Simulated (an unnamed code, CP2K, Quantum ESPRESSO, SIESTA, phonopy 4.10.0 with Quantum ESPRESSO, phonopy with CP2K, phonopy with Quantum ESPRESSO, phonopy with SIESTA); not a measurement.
# CaHfTe3 (Pm-3m): modes at Γ in several programs

Is this structure of CaHfTe3 (Pm-3m) stable at the zone centre, and do the programs agree?

Method: DFT PBE, scalar-relativistic, plane waves, SSSP efficiency pseudopotentials (first level), in Quantum ESPRESSO 7.5.

The structure was built from a prototype and need not be the compound's stable phase.

## (1) The structure

It takes space group Pm-3m (No. 221, cubic). Conventional cell: a = 5.665 Å, b = 5.665 Å, c = 5.665 Å, α = 90.00°, β = 90.00°, γ = 90.00°. Nearest to Ca lie 12 Te at 4.01 Å. Nearest to Hf lie 6 Te at 2.83 Å. Nearest to Te lie 2 Hf at 2.83 Å and 4 Ca at 4.01 Å. Farther neighbours and most contacts between anions are not listed.

## (2) A probe with smearing

A cheap run with smearing and empty bands tells whether the crystal has a gap, which sets the smearing width and the k meshes later on.

This step: DFT PBE, scalar-relativistic, plane waves, PAW; PAW set soft_1 (unnamed code).

input.yaml

```yaml
crystal:
  lattice:
    - [5.6648, 0.0, 0.0]
    - [0.0, 5.6648, 0.0]
    - [0.0, 0.0, 5.6648]
  atoms:
    - { symbol: Ca, position: [0.0, 0.0, 0.0] }
    - { symbol: Hf, position: [0.5, 0.5, 0.5] }
    - { symbol: Te, position: [0.5, 0.5, 0.0] }
    - { symbol: Te, position: [0.5, 0.0, 0.5] }
    - { symbol: Te, position: [0.0, 0.5, 0.5] }
kpoints:
  mp_grid: { grid: [4, 4, 4] }
hamiltonian:
  xc: pbe
  pseudopotentials: { kind: paw, paw: { folder: soft_1 } }
scf:
  occupations: { method: gaussian, width: 0.1 }
output:
  forces: true
  stress: true
  eigenvalues: true
```

Command:

```bash
$ dft run input.yaml --threads 4 --pin off --max-ram 9216MiB --backend cpu --events-out ev --progress --plain --runs-dir out
```

Numbers of over 12 decimals in the logs are rounded to 6 here.

The program printed:

```text
Engine: dft, aarch64-unknown-linux-gnu
Pseudopotentials: kind: paw
Pseudopotential: Ca, paw, valence charge 10, recommended cutoff 420 eV (normal), soft_1/Ca.paw
Pseudopotential: Hf, paw, valence charge 26, recommended cutoff 420 eV (normal), soft_1/Hf.paw
Pseudopotential: Te, paw, valence charge 16, recommended cutoff 420 eV (normal), soft_1/Te.paw
Functional definition: PBE
  parameter kappa = 0.804
  parameter beta = 0.066725
  exchange = pbe_x(kappa = kappa, mu = beta*pi^2/3)
  correlation = pbe_c(beta = beta)
Crystal: 5 atoms, lattice volume = 181.783 Å³
Basis set: ecut = 420 eV, 3575 PW (Γ), exchange–correlation on 80×80×80 points (8 copies of the dense FFT grid, shifted against one another)
Bands: 51, of which v1, the nominal top of the filled ones, is band 42 counted from 1 (41 counted from 0)
Symmetry: 48 space group operations
Space group: Pm-3m (ITA 221), of the structure as read, at distance tolerance 5.7e-5 Å
[...]
--- Forces (eV/Å), atoms counted from 1 ---
  atom   1  Ca    -0.00000000    -0.00000000     0.00000000
  atom   2  Hf     0.00000000    -0.00000000    -0.00000000
  atom   3  Te     0.00000000    -0.00000000    -0.00000000
  atom   4  Te     0.00000000    -0.00000000     0.00000000
  atom   5  Te     0.00000000     0.00000000    -0.00000000
  max |Σ_I F_I| component: 2.51e-28 eV/Å
--- Stress (GPa, compression-positive) ---
       -1.716089      -0.000000       0.000000
       -0.000000      -1.716089      -0.000000
        0.000000       0.000000      -1.716089
  P = ⅓ Tr σ = -1.7161 GPa (-17.161 kbar)
--- Band table (eV; the first three rows and the last of 10) ---
  k-point 0: bands = [... 38 lower, 6.8735, 7.5375, 7.5375, 7.5375, 8.0053, 8.0053, 8.0053, 8.1193, ... 5 higher]
  k-point 1: bands = [... 38 lower, 6.1181, 6.5010, 7.3055, 7.3055, 8.0696, 8.9002, 9.2073, 9.2073, ... 5 higher]
  k-point 2: bands = [... 38 lower, 5.4697, 6.2208, 7.2542, 7.2542, 8.1421, 9.6532, 9.6553, 9.8167, ... 5 higher]
  k-point 9: bands = [... 38 lower, 4.6802, 8.1972, 8.1972, 8.1972, 8.3016, 9.7537, 9.7537, 9.7537, ... 5 higher]
[key lines of the parts left out:]
SCF converged after 10 iterations
Free energy (F): -38482.545651 eV
Fermi energy:    8.089974 eV
```

The job ended after 2.4 s (4 threads of Arm Neoverse V1, shared host; peak memory 0.55 GiB).

Numbers from this step:

```yaml
pressure: -1.716 GPa
volume_per_atom: 36.36 Å³
gap_on_the_k_mesh: 0 eV
```

No gap opens on this mesh, so smearing is kept; the start stands at -1.7 GPa.

## (3) The level's own cell, Quantum ESPRESSO PBE

A level has its own equilibrium cell, which is sought here; levels that aren't relaxed below take the first one's cell. Plane waves with SSSP efficiency potentials: the basis doesn't move with the atoms and converges with the cutoff.

This step: DFT PBE, scalar-relativistic, plane waves, SSSP efficiency pseudopotentials (Quantum ESPRESSO 7.5).

relax.py

```python
import os
import numpy as np
from ase.io import read, write
from ase.calculators.espresso import Espresso, EspressoProfile
from ase.constraints import FixSymmetry
from ase.optimize import BFGS
from ase.filters import FrechetCellFilter

def calculator(label):
    return Espresso(profile=EspressoProfile(command='mpirun -n 4 pw.x -nk 4', pseudo_dir=os.path.abspath('pseudo')), directory=label,
                    pseudopotentials={'Ca': 'Ca.upf', 'Hf': 'Hf.upf', 'Te': 'Te.upf'}, kpts=(6, 6, 6),
                    input_data=dict(ecutwfc=61.0, ecutrho=488.0, occupations='smearing', smearing='fd', degauss=0.00735, conv_thr=1e-10,
                                    mixing_beta=0.7, electron_maxstep=200, tprnfor=True, tstress=True, disk_io='none'))

atoms = read('POSCAR')
atoms.set_constraint(FixSymmetry(atoms, symprec=1e-3))
atoms.calc = calculator('relax')
opt = BFGS(FrechetCellFilter(atoms), trajectory='relax.traj')
if not opt.run(fmax=0.002, steps=80):
    raise RuntimeError('relaxation not converged')
print('cell', atoms.cell.cellpar().round(4), 'volume per atom', round(atoms.get_volume() / len(atoms), 4))
```

POSCAR

```
Ca Hf Te
 1.0000000000000000
     5.6647999999999996    0.0000000000000000    0.0000000000000000
     0.0000000000000000    5.6647999999999996    0.0000000000000000
     0.0000000000000000    0.0000000000000000    5.6647999999999996
 Ca  Hf  Te 
   1   1   3
Direct
  0.0000000000000000  0.0000000000000000  0.0000000000000000
  0.5000000000000000  0.5000000000000000  0.5000000000000000
  0.5000000000000000  0.5000000000000000  0.0000000000000000
  0.5000000000000000  0.0000000000000000  0.5000000000000000
  0.0000000000000000  0.5000000000000000  0.5000000000000000
```

Command:

```bash
$ python relax.py
```

The program printed:

```text
[clock times left out]
Step          Energy          fmax
BFGS:    0    -3639.452527        0.354975
BFGS:    1    -3639.457695        0.325808
BFGS:    2    -3639.484423        0.014282
BFGS:    3    -3639.484477        0.000515
cell [ 5.598  5.598  5.598 90.    90.    90.   ] volume per atom 35.085
```

Hardware: 4 MPI ranks.

The steps of the relaxation:

| step | energy less that of the first step (eV) | volume (Å³) |
| --- | --- | --- |
| 1 | 0.0000 | 181.78 |
| 2 | -0.0052 | 181.23 |
| 3 | -0.0319 | 175.17 |
| 4 | -0.0320 | 175.42 |

| conventional cell, symmetrised | before | after | change |
| --- | --- | --- | --- |
| a (Å) | 5.665 | 5.598 | -1.2 % |
| b (Å) | 5.665 | 5.598 | -1.2 % |
| c (Å) | 5.665 | 5.598 | -1.2 % |
| volume (Å³/atom) | 36.36 | 35.08 | -3.5 % |

The relaxed structure:

```xyz
5
Lattice="5.5980 0.0000 0.0000 0.0000 5.5980 0.0000 0.0000 0.0000 5.5980" Properties=species:S:1:pos:R:3 pbc="T T T"
Ca    0.0000    0.0000    0.0000
Hf    2.7990    2.7990    2.7990
Te    2.7990    2.7990    0.0000
Te    2.7990    0.0000    2.7990
Te    0.0000    2.7990    2.7990
```

Worked out from the results:

```
volume per atom : 35.08 Å³
```

The cutoff is raised for this step, since the stress converges more slowly than the forces and a low one would shrink the cell.

## (4) Displaced cells, Quantum ESPRESSO PBE (own cell)

At the zone centre all cells move alike, so single atoms of the unit cell are moved, by 0.03 Å along the few directions that symmetry leaves unlike.

forces.py

```python
import os
import numpy as np
from ase.io import read, write
from ase.calculators.espresso import Espresso, EspressoProfile
from glob import glob

def calculator(label):
    return Espresso(profile=EspressoProfile(command='mpirun -n 4 pw.x -nk 4', pseudo_dir=os.path.abspath('pseudo')), directory=label,
                    pseudopotentials={'Ca': 'Ca.upf', 'Hf': 'Hf.upf', 'Te': 'Te.upf'}, kpts=(6, 6, 6),
                    input_data=dict(ecutwfc=45.0, ecutrho=360.0, occupations='smearing', smearing='fd', degauss=0.00735, conv_thr=1e-10,
                                    mixing_beta=0.7, electron_maxstep=200, tprnfor=True, tstress=False, disk_io='none'))

forces = []
for name in sorted(glob('POSCAR-*')):
    atoms = read(name, format='vasp')
    atoms.calc = calculator(name.replace('POSCAR', 'disp'))
    forces.append(atoms.get_forces())
    print(name, 'energy', round(atoms.get_potential_energy(), 6), 'eV  largest force', round(float(abs(forces[-1]).max()), 5), 'eV/A', flush=True)
np.save('forces.npy', np.array(forces))
```

POSCAR

```
Ca Hf Te
 1.0000000000000000
     5.5979683999999992    0.0000000000000000    0.0000000000000000
     0.0000000000000000    5.5979683999999992    0.0000000000000000
     0.0000000000000000    0.0000000000000000    5.5979683999999992
 Ca  Hf  Te 
   1   1   3
Direct
  0.0000000000000000  0.0000000000000000  0.0000000000000000
  0.5000000000000000  0.5000000000000000  0.5000000000000000
  0.5000000000000000  0.5000000000000000  0.0000000000000000
  0.5000000000000000  0.0000000000000000  0.5000000000000000
  0.0000000000000000  0.5000000000000000  0.5000000000000000
```

displace.py

```python
import phonopy
from phonopy.interface.calculator import read_crystal_structure, write_supercells_with_displacements

cell, info = read_crystal_structure('POSCAR', interface_mode='vasp')
ph = phonopy.Phonopy(cell, supercell_matrix=[1, 1, 1], primitive_matrix='P')
ph.generate_displacements(distance=0.03)
write_supercells_with_displacements('vasp', ph.supercell, ph.supercells_with_displacements)
ph.save('phonopy_disp.yaml')
print(len(ph.supercells_with_displacements), 'displaced supercells of', len(ph.supercell), 'atoms')
```

Command:

```bash
$ python displace.py
$ python forces.py
```

The program printed:

```text
POSCAR-001 energy -3639.452557 eV  largest force 0.04727 eV/A
POSCAR-002 energy -3639.449643 eV  largest force 0.22673 eV/A
POSCAR-003 energy -3639.449522 eV  largest force 0.2396 eV/A
```

The largest force components lie between 0.047 and 0.24 eV/Å. The forces are taken at 45 Ry, well under the cutoff of the relaxation, so they carry a larger basis error.

## (5) Force constants by phonopy, Quantum ESPRESSO PBE (own cell)

Forces over shifts give the constants, symmetry fills in the rest, and the drift of the forces is removed so that the acoustic modes vanish at Γ.

phonons.py

```python
import numpy as np
import phonopy

ph = phonopy.load('phonopy_disp.yaml', produce_fc=False, is_nac=False)
f = np.load('forces.npy')
ph.forces = f - f.mean(axis=1, keepdims=True)
ph.produce_force_constants()
ph.symmetrize_force_constants()
ph.run_qpoints([[0, 0, 0]])
print('THz', np.round(ph.qpoints.frequencies[0], 3))
ph.set_irreps([0, 0, 0], degeneracy_tolerance=0.05)
ph.show_irreps()
```

Command:

```bash
$ python phonons.py
```

The program printed:

```text
THz [-3.273 -3.273 -3.273 -1.906 -1.906 -1.906 -0.522 -0.522 -0.522 -0.
 -0.    -0.     5.448  5.448  5.448]

-------------------------------
  Irreducible representations
-------------------------------
q-point: [0. 0. 0.]
Point group: m-3m
Point group at q-point: m-3m

Original rotation matrices:

     1         2         3         4         5         6
 --------  --------  --------  --------  --------  --------
  1  0  0  -1  0  0   0 -1  0   0  1  0  -1  0  0   1  0  0
  0  1  0   0 -1  0   1  0  0  -1  0  0   0 -1  0   0  1  0
  0  0  1   0  0 -1   0  0  1   0  0 -1   0  0  1   0  0 -1

     7         8         9        10        11        12
 --------  --------  --------  --------  --------  --------
  0  1  0   0 -1  0   1  0  0  -1  0  0   0 -1  0   0  1  0
 -1  0  0   1  0  0   0 -1  0   0  1  0  -1  0  0   1  0  0
  0  0  1   0  0 -1   0  0 -1   0  0  1   0  0 -1   0  0  1

    13        14        15        16        17        18
 --------  --------  --------  --------  --------  --------
 -1  0  0   1  0  0   0  1  0   0 -1  0   0  0  1   0  0 -1
  0  1  0   0 -1  0   1  0  0  -1  0  0   1  0  0  -1  0  0
  0  0 -1   0  0  1   0  0 -1   0  0  1   0  1  0   0 -1  0

    19        20        21        22        23        24
 --------  --------  --------  --------  --------  --------
  0  0  1   0  0 -1   0  0  1   0  0 -1   0  0  1   0  0 -1
  0 -1  0   0  1  0  -1  0  0   1  0  0   0  1  0   0 -1  0
  1  0  0  -1  0  0   0 -1  0   0  1  0  -1  0  0   1  0  0

    25        26        27        28        29        30
 --------  --------  --------  --------  --------  --------
  0  0 -1   0  0  1   0  0 -1   0  0  1   0  0 -1   0  0  1
  1  0  0  -1  0  0   0 -1  0   0  1  0  -1  0  0   1  0  0
  0 -1  0   0  1  0  -1  0  0   1  0  0   0  1  0   0 -1  0

    31        32        33        34        35        36
 --------  --------  --------  --------  --------  --------
  0  0 -1   0  0  1   0  1  0   0 -1  0   1  0  0  -1  0  0
[...]
37        38        39        40        41        42
 --------  --------  --------  --------  --------  --------
[...]
43        44        45        46        47        48
 --------  --------  --------  --------  --------  --------
[...]
Transformation matrix:

 1.000  0.000  0.000
 0.000  1.000  0.000
 0.000  0.000  1.000

Rotation matrices after transformation matrix:

     E         i        C4        S4       C4^2       sgh
 --------  --------  --------  --------  --------  --------
[...]
C4        S4       C4^2       sgh       C2        sgd
 --------  --------  --------  --------  --------  --------
[...]
C4^2       sgh       C2        sgd       C3        S6
 --------  --------  --------  --------  --------  --------
[...]
C2        sgd       C3        S6        C4        S4
 --------  --------  --------  --------  --------  --------
[...]
C3        S6        C2        sgd       C3        S6
 --------  --------  --------  --------  --------  --------
[...]
C4        S4        C3        S6        C4        S4
 --------  --------  --------  --------  --------  --------
[...]
0  1  0   0 -1  0   0  0  1   0  0 -1   0  0  1   0  0 -1
  1  0  0  -1  0  0   1  0  0  -1  0  0   0 -1  0   0  1  0

    C3        S6        C2        sgd       C3        S6
 --------  --------  --------  --------  --------  --------
  0 -1  0   0  1  0  -1  0  0   1  0  0   0 -1  0   0  1  0
  0  0  1   0  0 -1   0  0  1   0  0 -1   0  0 -1   0  0  1
 -1  0  0   1  0  0   0  1  0   0 -1  0   1  0  0  -1  0  0

    C2        sgd       C3        S6        C4        S4
 --------  --------  --------  --------  --------  --------
 -1  0  0   1  0  0   0  1  0   0 -1  0   1  0  0  -1  0  0
  0  0 -1   0  0  1   0  0 -1   0  0  1   0  0 -1   0  0  1
  0 -1  0   0  1  0  -1  0  0   1  0  0   0  1  0   0 -1  0

Character table:

  1 (  -3.273): T1u
    ( 3,   0.0) ( 3, 180.0) ( 1,   0.0) ( 1, 180.0) ( 1, 180.0) ( 1,   0.0)
    ( 1,   0.0) ( 1, 180.0) ( 1, 180.0) ( 1,   0.0) ( 1, 180.0) ( 1,   0.0)
    ( 1, 180.0) ( 1,   0.0) ( 1, 180.0) ( 1,   0.0) ( 0,   0.0) ( 0,   0.0)
    ( 1, 180.0) ( 1,   0.0) ( 0,   0.0) ( 0,   0.0) ( 1,   0.0) ( 1, 180.0)
    ( 0,   0.0) ( 0,   0.0) ( 1, 180.0) ( 1,   0.0) ( 0,   0.0) ( 0,   0.0)
    ( 1,   0.0) ( 1, 180.0) ( 0,   0.0) ( 0,   0.0) ( 1,   0.0) ( 1, 180.0)
    ( 0,   0.0) ( 0,   0.0) ( 1, 180.0) ( 1,   0.0) ( 0,   0.0) ( 0,   0.0)
    ( 1, 180.0) ( 1,   0.0) ( 0,   0.0) ( 0,   0.0) ( 1,   0.0) ( 1, 180.0)

  4 (  -1.906): T2u
    ( 3,   0.0) ( 3, 180.0) ( 1, 180.0) ( 1,   0.0) ( 1, 180.0) ( 1,   0.0)
    ( 1, 180.0) ( 1,   0.0) ( 1, 180.0) ( 1,   0.0) ( 1,   0.0) ( 1, 180.0)
    ( 1, 180.0) ( 1,   0.0) ( 1,   0.0) ( 1, 180.0) ( 0,   0.0) ( 0,   0.0)
    ( 1,   0.0) ( 1, 180.0) ( 0,   0.0) ( 0,   0.0) ( 1, 180.0) ( 1,   0.0)
    ( 0,   0.0) ( 0,   0.0) ( 1,   0.0) ( 1, 180.0) ( 0,   0.0) ( 0,   0.0)
    ( 1, 180.0) ( 1,   0.0) ( 0,   0.0) ( 0,   0.0) ( 1, 180.0) ( 1,   0.0)
    ( 0,   0.0) ( 0,   0.0) ( 1,   0.0) ( 1, 180.0) ( 0,   0.0) ( 0,   0.0)
    ( 1,   0.0) ( 1, 180.0) ( 0,   0.0) ( 0,   0.0) ( 1, 180.0) ( 1,   0.0)

  7 (  -0.522): T1u
[...]
10 (  -0.000): T1u
[...]
13 (   5.448): T1u
    ( 3,   0.0) ( 3, 180.0) ( 1,   0.0) ( 1, 180.0) ( 1, 180.0) ( 1,   0.0)
    ( 1,   0.0) ( 1, 180.0) ( 1, 180.0) ( 1,   0.0) ( 1, 180.0) ( 1,   0.0)
    ( 1, 180.0) ( 1,   0.0) ( 1, 180.0) ( 1,   0.0) ( 0,   0.0) ( 0,   0.0)
    ( 1, 180.0) ( 1,   0.0) ( 0,   0.0) ( 0,   0.0) ( 1,   0.0) ( 1, 180.0)
    ( 0,   0.0) ( 0,   0.0) ( 1, 180.0) ( 1,   0.0) ( 0,   0.0) ( 0,   0.0)
    ( 1,   0.0) ( 1, 180.0) ( 0,   0.0) ( 0,   0.0) ( 1,   0.0) ( 1, 180.0)
    ( 0,   0.0) ( 0,   0.0) ( 1, 180.0) ( 1,   0.0) ( 0,   0.0) ( 0,   0.0)
    ( 1, 180.0) ( 1,   0.0) ( 0,   0.0) ( 0,   0.0) ( 1,   0.0) ( 1, 180.0)
```

Numbers from this step:

* highest optical zone-centre mode (no LO-TO term): 181.7 cm⁻¹
* lowest optical zone-centre mode: -109.2 cm⁻¹

No LO-TO term; unit eigenvectors of the mass-weighted matrix. The modes at Γ (shares of kinetic energy by element, %) (negative means imaginary):

| mode | frequency (cm⁻¹) | symmetry | Ca % | Hf % | Te % |
| --- | --- | --- | --- | --- | --- |
| 1 | -109.2 | T1u | 90 | 0 | 10 |
| 2 | -109.2 | T1u | 90 | 0 | 10 |
| 3 | -109.2 | T1u | 90 | 0 | 10 |
| 4 | -63.6 | T2u | 0 | 0 | 100 |
| 5 | -63.6 | T2u | 0 | 0 | 100 |
| 6 | -63.6 | T2u | 0 | 0 | 100 |
| 7 | -17.4 | T1u | 4 | 47 | 49 |
| 8 | -17.4 | T1u | 4 | 47 | 49 |
| 9 | -17.4 | T1u | 4 | 47 | 49 |
| 10 | 0.0 | T1u | 7 | 30 | 64 |
| 11 | 0.0 | T1u | 7 | 30 | 64 |
| 12 | 0.0 | T1u | 7 | 30 | 64 |
| 13 | 181.7 | T1u | 0 | 23 | 77 |
| 14 | 181.7 | T1u | 0 | 23 | 77 |
| 15 | 181.7 | T1u | 0 | 23 | 77 |

Displacements in mode 2 (-109.2 cm⁻¹), the largest set to 1:
```
Ca1  0.00  0.25  1.00
Hf2  0.00  0.00 -0.01
Te3  0.00 -0.03 -0.04
Te4  0.00 -0.01 -0.13
Te5  0.00 -0.03 -0.13
```

Displacements in mode 15 (181.7 cm⁻¹), the largest set to 1:
```
Ca1  0.00  0.00 -0.04
Hf2  0.00 -0.02 -0.47
Te3  0.00 -0.01  1.00
Te4  0.00  0.04 -0.16
Te5  0.00 -0.01 -0.16
```

The lowest optical mode at Γ is imaginary, 109i cm⁻¹.

## (6) Displaced cells, CP2K GFN1-xTB

Extended tight binding keeps a minimal basis and fitted matrix elements, to save cost against DFT; its parameters were fitted to molecules.

This step: GFN1-xTB tight binding, periodic (CP2K 2026.2).

forces.py

```python
import os
import numpy as np
from ase.io import read, write
from ase.calculators.cp2k import CP2K
from glob import glob

INP = '''&FORCE_EVAL
 &DFT
  &QS
   METHOD xTB
   EPS_DEFAULT 1E-12
   &XTB
    GFN_TYPE 1
    DO_EWALD T
    CHECK_ATOMIC_CHARGES F
   &END
  &END
  &POISSON
   &EWALD
    EWALD_TYPE SPME
    ALPHA 1.0
    GMAX 75
   &END
  &END
  &KPOINTS
   SCHEME MONKHORST-PACK 6 6 6
   GAMMA_CENTERED T
  &END
  &SCF
   EPS_SCF 1E-6
   SCF_GUESS ATOMIC
   ADDED_MOS 10
   &DIAGONALIZATION
   &END
   &MIXING
    METHOD BROYDEN_MIXING
    ALPHA 0.2
    NBUFFER 10
   &END
   &SMEAR
    METHOD FERMI_DIRAC
    ELECTRONIC_TEMPERATURE 1160
   &END
  &END
 &END
&END'''

def calculator(label):
    return CP2K(command='mpirun -n 4 cp2k.psmp -s', label=label, xc=None, basis_set=None, basis_set_file=None, potential_file=None,
                pseudo_potential=None, cutoff=None, max_scf=200, poisson_solver=None, stress_tensor=False, print_level='MEDIUM', inp=INP)

forces = []
for name in sorted(glob('POSCAR-*')):
    atoms = read(name, format='vasp')
    atoms.calc = calculator(name.replace('POSCAR', 'disp'))
    forces.append(atoms.get_forces())
    print(name, 'energy', round(atoms.get_potential_energy(), 6), 'eV  largest force', round(float(abs(forces[-1]).max()), 5), 'eV/A', flush=True)
    atoms.calc.close()
np.save('forces.npy', np.array(forces))
```

POSCAR is that of step 4.

displace.py is that of step 4.

Command:

```bash
$ python displace.py
$ python forces.py
```

The program printed:

```text
POSCAR-001 energy -367.285078 eV  largest force 0.17862 eV/A
POSCAR-002 energy -367.277016 eV  largest force 0.3837 eV/A
POSCAR-003 energy -367.279145 eV  largest force 0.34513 eV/A
```

Worked out from the results:

```
net force left over, by displaced cell : 0, 0, 0 eV/Å
```

The largest force components lie between 0.18 and 0.38 eV/Å.

(Continued in part 2 of 2.)

[Host names and launcher messages were left out of these logs when they were recorded.]

[Logs are printed without paths, hosts, clocks, repeated set-up lines and the standing remarks that a program may print on its own settings, such as how far it seeks lower states.]

[Hosts, paths, dates, database ids (printed as entryN), source tags and the programs' standing remarks are cut or masked in the printed files.]
